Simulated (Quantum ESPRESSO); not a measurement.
**Collinear magnetic orders of Fe2O3 (Hematite) with Quantum ESPRESSO**

Aim: find out which collinear order of Fe2O3 (Hematite) costs least.

Method: PBEsol with U = 4.5 eV on Fe d (ortho-atomic projectors); plane waves with GBRV 1.5 PBEsol potentials, no spin-orbit coupling, in Quantum ESPRESSO 7.5.

## Step 1: The starting structure

The structure is trigonal, space group R-3c (No. 167). Conventional cell: a = 5.038 Å, b = 5.038 Å, c = 13.772 Å, α = 90.00°, β = 90.00°, γ = 120.00°. Nearest to Fe lie 6 O at 1.95 to 2.12 Å. O has 4 Fe at 1.95 to 2.12 Å nearest. Farther neighbours and most contacts between anions are not listed.

The cell comes from the Crystallography Open Database.

## Step 2: Run 1, typed as ferro ++++

The signs are those of the starting moments on the seeded atoms, the atoms that are given a moment.

The input, pw.in:

```
&CONTROL
  calculation = 'scf'
  prefix = 'pwscf'
  outdir = './tmp'
  pseudo_dir = './pseudo'
  disk_io = 'nowf'
/
&SYSTEM
  ibrav = 0
  celldm(1) = 8
  nat = 10
  ntyp = 2
  ecutwfc = 40
  ecutrho = 280
  nbnd = 72
  occupations = 'smearing'
  smearing = 'fd'
  degauss = 0.00367493
  nspin = 2
  starting_magnetization(1) = 0.25
  starting_magnetization(2) = 0
/
&ELECTRONS
  conv_thr = 2d-08
  electron_maxstep = 150
  mixing_beta = 0.3
/
ATOMIC_SPECIES
Fe     55.8450 fe_pbesol_v1.5.uspp.F.UPF
O      15.9990 o_pbesol_v1.2.uspp.F.UPF
CELL_PARAMETERS alat
   0.5950275134915    0.3435392950923    1.0843878411890
  -0.5950275134915    0.3435392950923    1.0843878411890
   0.0000000000000   -0.6870785901845    1.0843878411890
ATOMIC_POSITIONS crystal
Fe      0.3553000000    0.3553000000    0.3553000000
Fe      0.1447000000    0.1447000000    0.1447000000
Fe      0.6447000000    0.6447000000    0.6447000000
Fe      0.8553000000    0.8553000000    0.8553000000
O       0.5559000000    0.9441000000    0.2500000000
O       0.2500000000    0.5559000000    0.9441000000
O       0.9441000000    0.2500000000    0.5559000000
O       0.4441000000    0.0559000000    0.7500000000
O       0.7500000000    0.4441000000    0.0559000000
O       0.0559000000    0.7500000000    0.4441000000
K_POINTS automatic
6 6 6 0 0 0
HUBBARD {ortho-atomic}
U Fe-3d 4.5000
```

The run is started by

```bash
$ OMP_NUM_THREADS=1 mpirun -n 4 pw.x -nk 4 -in pw.in > pw.out
```

Output:

```text
Program PWSCF v.7.5 starts

     Message from routine setup:
     using ibrav=0 with symmetry is DISCOURAGED, use correct ibrav instead

     K-points division:     npool     =       4
     Subspace diagonalization in iterative solution of the eigenvalue problem:

     G-vector sticks info
     --------------------
     sticks:   dense  smooth     PW     G-vecs:    dense   smooth      PW
     Sum        1937    1099    339                53915    23225    3907

     Using Slab Decomposition

     bravais-lattice index     =            0
     lattice parameter (alat)  =       8.0000  a.u.
     unit-cell volume          =     680.9564 (a.u.)^3
     number of atoms/cell      =           10
     number of atomic types    =            2
     number of electrons       =       100.00
     number of Kohn-Sham states=           72
     kinetic-energy cutoff     =      40.0000  Ry
     charge density cutoff     =     280.0000  Ry
     scf convergence threshold =      2.0E-08
     mixing beta               =       0.3000
     number of iterations used =            8  plain     mixing
     Exchange-correlation= SLA  PW   PSX  PSC
                           (   1   4  10   8   0   0   0)
     Hubbard projectors: ortho-atomic
     Hubbard parameters of DFT+U (Dudarev formulation) in eV:
     U(Fe-3d) =  4.5000

     Internal variables: lda_plus_u =T, lda_plus_u_kind = 0

     Internal variables: orbital_resolved =F, hub_pot_fix =F, apply_U = F

     celldm(1)=   8.000000  celldm(2)=   0.000000  celldm(3)=   0.000000
     celldm(4)=   0.000000  celldm(5)=   0.000000  celldm(6)=   0.000000

     crystal axes: (cart. coord. in units of alat)
               a(1) = (   0.595028   0.343539   1.084388 )
               a(2) = (  -0.595028   0.343539   1.084388 )
               a(3) = (   0.000000  -0.687079   1.084388 )

     reciprocal axes: (cart. coord. in units 2 pi/alat)
               b(1) = (  0.840297  0.485146  0.307393 )
               b(2) = ( -0.840297  0.485146  0.307393 )
               b(3) = (  0.000000 -0.970292  0.307393 )

     PseudoPot. # 1 for Fe read from file:
     fe_pbesol_v1.5.uspp.F.UPF
     Pseudo is Ultrasoft + core correction, Zval = 16.0
     Generated by new atomic code, or converted to UPF format
     Using radial grid of  861 points,  6 beta functions with:
                l(1) =   0
                l(2) =   0
                l(3) =   1
                l(4) =   1
                l(5) =   2
                l(6) =   2
     Q(r) pseudized with  8 coefficients,  rinner =    1.000   1.000   1.000
                                                       1.000   1.000

     PseudoPot. # 2 for O  read from file:
     o_pbesol_v1.2.uspp.F.UPF
     Pseudo is Ultrasoft + core correction, Zval =  6.0
     Generated by new atomic code, or converted to UPF format
     Using radial grid of  737 points,  5 beta functions with:
                l(1) =   0
                l(2) =   0
                l(3) =   1
                l(4) =   1
                l(5) =   2
     Q(r) pseudized with  8 coefficients,  rinner =    0.900   0.900   0.900
                                                       0.900   0.900

     atomic species   valence    mass     pseudopotential
     Fe               16.00    55.84500     Fe( 1.00)
     O                 6.00    15.99900     O ( 1.00)

     Starting magnetic structure
     atomic species   magnetization
     Fe              0.250
     O               0.000

     12 Sym. Ops., with inversion, found ( 6 have fractional translation)

   Cartesian axes

     site n.     atom                  positions (alat units)
         1        Fe     tau(   1) = (   0.0000000   0.0000000   1.1558490  )
         2        Fe     tau(   2) = (   0.0000000   0.0000000   0.4707328  )
         3        Fe     tau(   3) = (  -0.0000000   0.0000000   2.0973145  )
         4        Fe     tau(   4) = (  -0.0000000   0.0000000   2.7824308  )
         5        O      tau(   5) = (  -0.2309897   0.3435393   1.8976787  )
         6        O      tau(   6) = (  -0.1820189  -0.3718126   1.8976787  )
         7        O      tau(   7) = (   0.4130086   0.0282733   1.8976787  )
         8        O      tau(   8) = (   0.2309897  -0.3435393   1.3554848  )
         9        O      tau(   9) = (   0.1820189   0.3718126   1.3554848  )
        10        O      tau(  10) = (  -0.4130086  -0.0282733   1.3554848  )

     number of k points=    32  Fermi-Dirac smearing, width (Ry)=  0.0037
                       cart. coord. in units 2pi/alat
        k(    1) = (   0.0000000   0.0000000   0.0000000), wk =   0.0046296
        k(    2) = (   0.0000000  -0.1617153   0.0512322), wk =   0.0277778
        k(    3) = (   0.0000000  -0.3234306   0.1024644), wk =   0.0277778
        k(    4) = (   0.0000000   0.4851459  -0.1536965), wk =   0.0138889
        k(    5) = (  -0.1400495  -0.0808576   0.1024644), wk =   0.0277778
        [... 27 further k-points ...]

     Dense  grid:    53915 G-vectors     FFT dimensions: (  60,  60,  60)

     Smooth grid:    23225 G-vectors     FFT dimensions: (  48,  48,  48)

     Check: negative core charge=   -0.000040
     Generating pointlists ...
     new r_m :   0.1896 (alat units)  1.5167 (a.u.) for type    1
     new r_m :   0.1896 (alat units)  1.5167 (a.u.) for type    2

     Initial potential from superposition of free atoms

     starting charge      96.0000, renormalised to     100.0000

     STARTING HUBBARD OCCUPATIONS:

     =================== HUBBARD OCCUPATIONS ===================
     ------------------------ ATOM    1 ------------------------
     Tr[ns(  1)] (up, down, total) =   5.00000  0.00000  5.00000
     Atomic magnetic moment for atom   1 =   5.00000
     [... lines left out ...]
     ------------------------ ATOM    2 ------------------------
     Tr[ns(  2)] (up, down, total) =   5.00000  0.00000  5.00000
     Atomic magnetic moment for atom   2 =   5.00000
     [... lines left out ...]
     ------------------------ ATOM    3 ------------------------
     Tr[ns(  3)] (up, down, total) =   5.00000  0.00000  5.00000
     Atomic magnetic moment for atom   3 =   5.00000
     [... lines left out ...]
     ------------------------ ATOM    4 ------------------------
     Tr[ns(  4)] (up, down, total) =   5.00000  0.00000  5.00000
     Atomic magnetic moment for atom   4 =   5.00000
     [... lines left out ...]
     Number of occupied Hubbard levels =   20.0000

     Atomic wfc used for Hubbard projectors are orthogonalized

     Starting wfcs are   76 randomized atomic wfcs

     Self-consistent Calculation

     iteration #  1     ecut=    40.00 Ry     beta= 0.30
     Davidson diagonalization with overlap
     ethr =  1.00E-02,  avg # of iterations =  3.8

     =================== HUBBARD OCCUPATIONS ===================
     ------------------------ ATOM    1 ------------------------
     Tr[ns(  1)] (up, down, total) =   4.91960  0.24197  5.16157
     Atomic magnetic moment for atom   1 =   4.67764
     [... lines left out ...]
     ------------------------ ATOM    2 ------------------------
     Tr[ns(  2)] (up, down, total) =   4.91960  0.24197  5.16157
     Atomic magnetic moment for atom   2 =   4.67764
     [... lines left out ...]
     ------------------------ ATOM    3 ------------------------
     Tr[ns(  3)] (up, down, total) =   4.91960  0.24197  5.16157
     Atomic magnetic moment for atom   3 =   4.67764
     [... lines left out ...]
     ------------------------ ATOM    4 ------------------------
     Tr[ns(  4)] (up, down, total) =   4.91960  0.24197  5.16157
     Atomic magnetic moment for atom   4 =   4.67764
     [... lines left out ...]
     Number of occupied Hubbard levels =   20.6463

     total energy              =   -1192.83945247 Ry
     estimated scf accuracy    <       4.00286905 Ry

     total magnetization       =    20.00 Bohr mag/cell
     absolute magnetization    =    20.00 Bohr mag/cell

     iteration #  2     ecut=    40.00 Ry     beta= 0.30
     Davidson diagonalization with overlap
     ethr =  4.00E-03,  avg # of iterations =  1.6

     total energy              =   -1193.57592646 Ry
     estimated scf accuracy    <       0.23530357 Ry

     total magnetization       =    20.00 Bohr mag/cell
     absolute magnetization    =    20.00 Bohr mag/cell

     iteration #  3     ecut=    40.00 Ry     beta= 0.30
     Davidson diagonalization with overlap
     ethr =  2.35E-04,  avg # of iterations =  3.1

     total energy              =   -1193.62185329 Ry
     estimated scf accuracy    <       0.09002550 Ry

     total magnetization       =    20.00 Bohr mag/cell
     absolute magnetization    =    20.00 Bohr mag/cell

     [... further iterations left out ...]

     iteration #  8     ecut=    40.00 Ry     beta= 0.30
     Davidson diagonalization with overlap
     ethr =  3.21E-08,  avg # of iterations =  2.0

     total energy              =   -1193.64085625 Ry
     estimated scf accuracy    <       0.00005926 Ry

     total magnetization       =    20.00 Bohr mag/cell
     absolute magnetization    =    20.00 Bohr mag/cell

     iteration #  9     ecut=    40.00 Ry     beta= 0.30
     Davidson diagonalization with overlap
     ethr =  3.21E-08,  avg # of iterations =  2.0

     total energy              =   -1193.64086893 Ry
     estimated scf accuracy    <       0.00000207 Ry

     total magnetization       =    20.00 Bohr mag/cell
     absolute magnetization    =    20.00 Bohr mag/cell

     iteration # 10     ecut=    40.00 Ry     beta= 0.30
     Davidson diagonalization with overlap
     ethr =  2.07E-09,  avg # of iterations =  2.0

     total energy              =   -1193.64086962 Ry
     estimated scf accuracy    <       0.00000037 Ry

     total magnetization       =    20.00 Bohr mag/cell
     absolute magnetization    =    20.00 Bohr mag/cell

     iteration # 11     ecut=    40.00 Ry     beta= 0.30
     Davidson diagonalization with overlap
     ethr =  3.73E-10,  avg # of iterations =  1.0

     Magnetic moment per site  (integrated on atomic sphere of radius R)
     atom   1 (R=0.190)  charge= 12.8472  magn=  3.9628
     atom   2 (R=0.190)  charge= 12.8472  magn=  3.9628
     atom   3 (R=0.190)  charge= 12.8472  magn=  3.9628
     atom   4 (R=0.190)  charge= 12.8472  magn=  3.9628
     atom   5 (R=0.190)  charge=  5.3956  magn=  0.3771
     atom   6 (R=0.190)  charge=  5.3956  magn=  0.3771
     atom   7 (R=0.190)  charge=  5.3956  magn=  0.3771
     atom   8 (R=0.190)  charge=  5.3956  magn=  0.3771
     atom   9 (R=0.190)  charge=  5.3956  magn=  0.3771
     atom  10 (R=0.190)  charge=  5.3956  magn=  0.3771

     End of self-consistent calculation

     =================== HUBBARD OCCUPATIONS ===================
     ------------------------ ATOM    1 ------------------------
     Tr[ns(  1)] (up, down, total) =   4.98301  0.68214  5.66515
     Atomic magnetic moment for atom   1 =   4.30086
     [... lines left out ...]
     ------------------------ ATOM    2 ------------------------
     Tr[ns(  2)] (up, down, total) =   4.98301  0.68214  5.66515
     Atomic magnetic moment for atom   2 =   4.30086
     [... lines left out ...]
     ------------------------ ATOM    3 ------------------------
     Tr[ns(  3)] (up, down, total) =   4.98301  0.68214  5.66515
     Atomic magnetic moment for atom   3 =   4.30086
     [... lines left out ...]
     ------------------------ ATOM    4 ------------------------
     Tr[ns(  4)] (up, down, total) =   4.98301  0.68214  5.66515
     Atomic magnetic moment for atom   4 =   4.30086
     [... lines left out ...]
     Number of occupied Hubbard levels =   22.6606

     [... lines left out ...]
     the Fermi energy is    11.5317 ev

!    total energy              =   -1193.64086986 Ry
     estimated scf accuracy    <       0.00000001 Ry
     smearing contrib. (-TS)   =      -0.00000008 Ry
     internal energy E=F+TS    =   -1193.64086978 Ry

     The total energy is F=E-TS. E is the sum of the following terms:
     one-electron contribution =    -641.63293906 Ry
     hartree contribution      =     368.24084795 Ry
     xc contribution           =    -159.16325328 Ry
     ewald contribution        =    -761.46415663 Ry
     Hubbard energy            =       0.37863123 Ry

     total magnetization       =    20.00 Bohr mag/cell
     absolute magnetization    =    20.00 Bohr mag/cell

     convergence has been achieved in  11 iterations

=------------------------------------------------------------------------------=
   JOB DONE.
=------------------------------------------------------------------------------=
```

The job ended after 1.9 min (4 MPI ranks of Arm Neoverse V1, shared host; peak memory 0.81 GiB; 7.7 min of CPU time).

Spin moment in the atom's sphere by atom:

```tsv
atom	spin moment in the atom's sphere (μB)
Fe1	3.96
Fe2	3.96
Fe3	3.96
Fe4	3.96
O5	0.38
O6	0.38
O7	0.38
O8	0.38
O9	0.38
O10	0.38
```

Read from the output:

```
smearing term TS       : 1.10e-6 eV
magnetization          : 20 μB
absolute magnetization : 20 μB
final state            : ferromagnetic
```

[end of part 1 of 3]

[Logs and program files are shortened in this print: banners, set-up blocks, solver, clock and traceback lines can be left out without a mark of their own.]

[Logs are printed without paths, hosts, clocks, repeated set-up lines and the standing remarks that a program may print on its own settings, such as how far it seeks lower states.]

[Hosts, paths, dates, database ids (printed as entryN), source tags and the programs' standing remarks are cut or masked in the printed files.]

[Where a cell is said to come from a database of computed structures, the database is the Materials Project.]
